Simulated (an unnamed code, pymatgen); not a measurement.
# Powder pattern of Al2Cr2B3

Space group R-3m (no. 166), a = 3.5050 Å, c = 23.5047 Å.

```csv
site,atom,x,y,z
6c,Cr,0,0,0.8757
6c,Al,0,0,0.7042
3a,B,0,0,0
6c,B,0,0,0.7912
```

A made-up structure: cell and coordinates come from a PBE relaxation of a made-up starting structure.

Give the powder pattern for Mo Kα (mean) X-rays, λ = 0.71073 Å, 2θ from 2° to 35° (lines of intensity 1 or more; no thermal factor).

```csv
2θ (°),d (Å),I,hkl
5.199,7.8349,56.3,003
10.409,3.9174,1.9,006
13.558,3.0104,74.2,101
13.890,2.9390,32.3,012
15.144,2.6969,47.9,104
15.641,2.6116,15.4,009
16.021,2.5500,100.0,015
18.160,2.2517,80.0,107
19.382,2.1111,25.2,018
20.906,1.9587,36.6,0 0 12
22.048,1.8584,20.2,1 0 10
23.399,1.7525,94.1,110
23.470,1.7473,13.5,0 1 11
23.985,1.7102,6.2,113
26.449,1.5534,3.6,1 0 13
27.140,1.5146,8.4,021
27.312,1.5052,4.6,202
27.989,1.4695,7.3,024
27.996,1.4692,3.7,0 1 14
28.269,1.4552,12.8,119
28.487,1.4443,18.8,205
29.778,1.3830,17.6,027
30.560,1.3484,5.2,208
31.179,1.3223,10.5,1 0 16
31.577,1.3061,58.2,1 1 12
32.367,1.2750,6.1,0 2 10
32.810,1.2582,15.5,0 1 17
33.380,1.2374,4.0,2 0 11
```

The strongest lines are 015 at 16.02°, 110 at 23.40° and 107 at 18.16°. Calculated with pymatgen: kinematic powder X-ray diffraction, neutral independent atoms without anomalous dispersion, Lorentz-polarisation factor of an unpolarised beam without monochromator. In this Laue class inequivalent planes fall at the same angle; a line is named by one strong member, which may differ between radiations.

Intensity goes as |F|² × multiplicity × Lorentz-polarisation factor, with F = Σ f exp(−B s²) × Σ exp 2πi(hx + ky + lz) over the elements, s = sin θ/λ (f in electrons):

| hkl | s (Å⁻¹) | Cr: f·T × phase sum | Al: f·T × phase sum | B: f·T × phase sum | abs F | m | LP | I |
| --- | --- | --- | --- | --- | --- | --- | --- | --- |
| 015 | 0.196 | 18.40 × (-4.34) | 9.22 × (-5.95) | 2.75 × (8.77) | 110.7 | 6 | 100.0 | 100.0 |
| 1 0 10 | 0.269 | 15.89 × (0.28) | 8.20 × (5.79) | 2.13 × (8.10) | 69.2 | 6 | 51.8 | 20.2 |
| 012 | 0.170 | 19.33 × (0.06) | 9.68 × (-5.03) | 3.05 × (-2.22) | 54.4 | 6 | 133.8 | 32.3 |

For 015, |F| is 58 % of what all atoms in phase would give; for 012 it is 27 %.

Predict the lines for neutrons of λ = 1 Å (absorption by B left out), 0° to 60° (lines of intensity 0.1 or more), with no thermal factor.

| 2θ (°) | d (Å) | I | hkl |
| --- | --- | --- | --- |
| 7.318 | 7.8349 | 2.7 | 003 |
| 14.666 | 3.9174 | 6.3 | 006 |
| 19.121 | 3.0104 | 39.9 | 101 |
| 19.590 | 2.9390 | 28.1 | 012 |
| 21.369 | 2.6969 | 10.0 | 104 |
| 22.075 | 2.6116 | 17.4 | 009 |
| 22.615 | 2.5500 | 2.6 | 015 |
| 25.659 | 2.2517 | 6.9 | 107 |
| 27.400 | 2.1111 | 1.3 | 018 |
| 29.579 | 1.9587 | 16.7 | 0 0 12 |
| 31.215 | 1.8584 | 56.1 | 1 0 10 |
| 33.154 | 1.7525 | 100.0 | 110 |
| 33.256 | 1.7473 | 0.9 | 0 1 11 |
| 33.998 | 1.7102 | 0.8 | 113 |
| 36.426 | 1.5997 | 6.6 | 116 |
| 37.215 | 1.5670 | 3.5 | 0 0 15 |
| 37.554 | 1.5534 | 0.2 | 1 0 13 |
| 38.553 | 1.5146 | 10.6 | 021 |
| 38.802 | 1.5052 | 7.7 | 202 |
| 39.785 | 1.4695 | 3.1 | 024 |
| 39.794 | 1.4692 | 27.4 | 0 1 14 |
| 40.191 | 1.4552 | 33.8 | 119 |
| 40.508 | 1.4443 | 0.9 | 205 |
| 42.389 | 1.3830 | 2.7 | 027 |
| 43.530 | 1.3484 | 0.6 | 208 |
| 44.435 | 1.3223 | 2.4 | 1 0 16 |
| 45.019 | 1.3061 | 46.6 | 1 1 12 |
| 45.027 | 1.3058 | 0.2 | 0 0 18 |
| 46.177 | 1.2750 | 27.7 | 0 2 10 |
| 46.829 | 1.2582 | 3.4 | 0 1 17 |
| 47.668 | 1.2374 | 0.5 | 2 0 11 |
| 50.686 | 1.1681 | 12.2 | 1 1 15 |
| 50.951 | 1.1625 | 0.1 | 0 2 13 |
| 51.740 | 1.1459 | 12.7 | 211 |
| 51.755 | 1.1456 | 1.8 | 1 0 19 |
| 51.938 | 1.1419 | 9.3 | 122 |
| 52.724 | 1.1260 | 3.8 | 214 |
| 52.732 | 1.1259 | 16.9 | 2 0 14 |
| 53.067 | 1.1193 | 0.7 | 0 0 21 |
| 53.308 | 1.1146 | 1.1 | 125 |
| 54.287 | 1.0960 | 3.5 | 0 1 20 |
| 54.845 | 1.0857 | 3.5 | 217 |
| 55.791 | 1.0687 | 0.8 | 128 |
| 56.547 | 1.0556 | 1.6 | 0 2 16 |
| 57.045 | 1.0471 | 1.0 | 1 1 18 |

(6 further lines are left out.)

The strongest lines are 110 at 33.15°, 1 0 10 at 31.21° and 1 1 12 at 45.02°. Calculated with pymatgen: kinematic powder neutron diffraction, constant wavelength, bound coherent scattering lengths of natural elements, Lorentz factor 1/(sin² θ cos θ), nuclear scattering alone. In this Laue class inequivalent planes fall at the same angle; a line is named by one strong member, which may differ between radiations.

Intensity goes as |F|² × multiplicity × Lorentz factor, with F = Σ b exp(−B s²) × Σ exp 2πi(hx + ky + lz) over the elements, s = sin θ/λ (b in fm):

| hkl | s (Å⁻¹) | Cr: b·T × phase sum | Al: b·T × phase sum | B: b·T × phase sum | abs F | m | L | I |
| --- | --- | --- | --- | --- | --- | --- | --- | --- |
| 110 | 0.285 | 3.63 × (6.00) | 3.45 × (6.00) | 5.30 × (9.00) | 90.2 | 6 | 12.8 | 100.0 |
| 003 | 0.064 | 3.63 × (-4.18) | 3.45 × (4.56) | 5.30 × (-1.20) | 5.8 | 2 | 246.0 | 2.7 |
| 104 | 0.185 | 3.63 × (-6.00) | 3.45 × (2.45) | 5.30 × (6.07) | 18.8 | 6 | 29.6 | 10.0 |

For 110, |F| is 100 % of what all atoms in phase would give; for 003 it is 6 %.

Scattering powers: Cr Z = 24, b = 3.635 fm, Al Z = 13, b = 3.449 fm and B Z = 5, b = 5.3 fm.

Natural B absorbs thermal neutrons strongly, which the calculation leaves out; a real measurement needs a thin or isotope-enriched sample.

Run times and hardware (Al2Cr2B3), all on 4 threads of Arm Neoverse V1, shared host:

| program | run | level | atoms | k-mesh | cutoff | wall time |
| --- | --- | --- | --- | --- | --- | --- |
| pymatgen | X-ray powder pattern | – | – | – | – | 1.5 s |
| pymatgen | neutron powder pattern | – | – | – | – | 1.8 s |
| unnamed code | cell relaxation | PBE, spin-polarised | 7 | 10×10×10 | 420 eV | 90 s |

[Logs are printed without paths, hosts, clocks, repeated set-up lines and the standing remarks that a program may print on its own settings, such as how far it seeks lower states.]

[A formula made up here can match a known compound.]
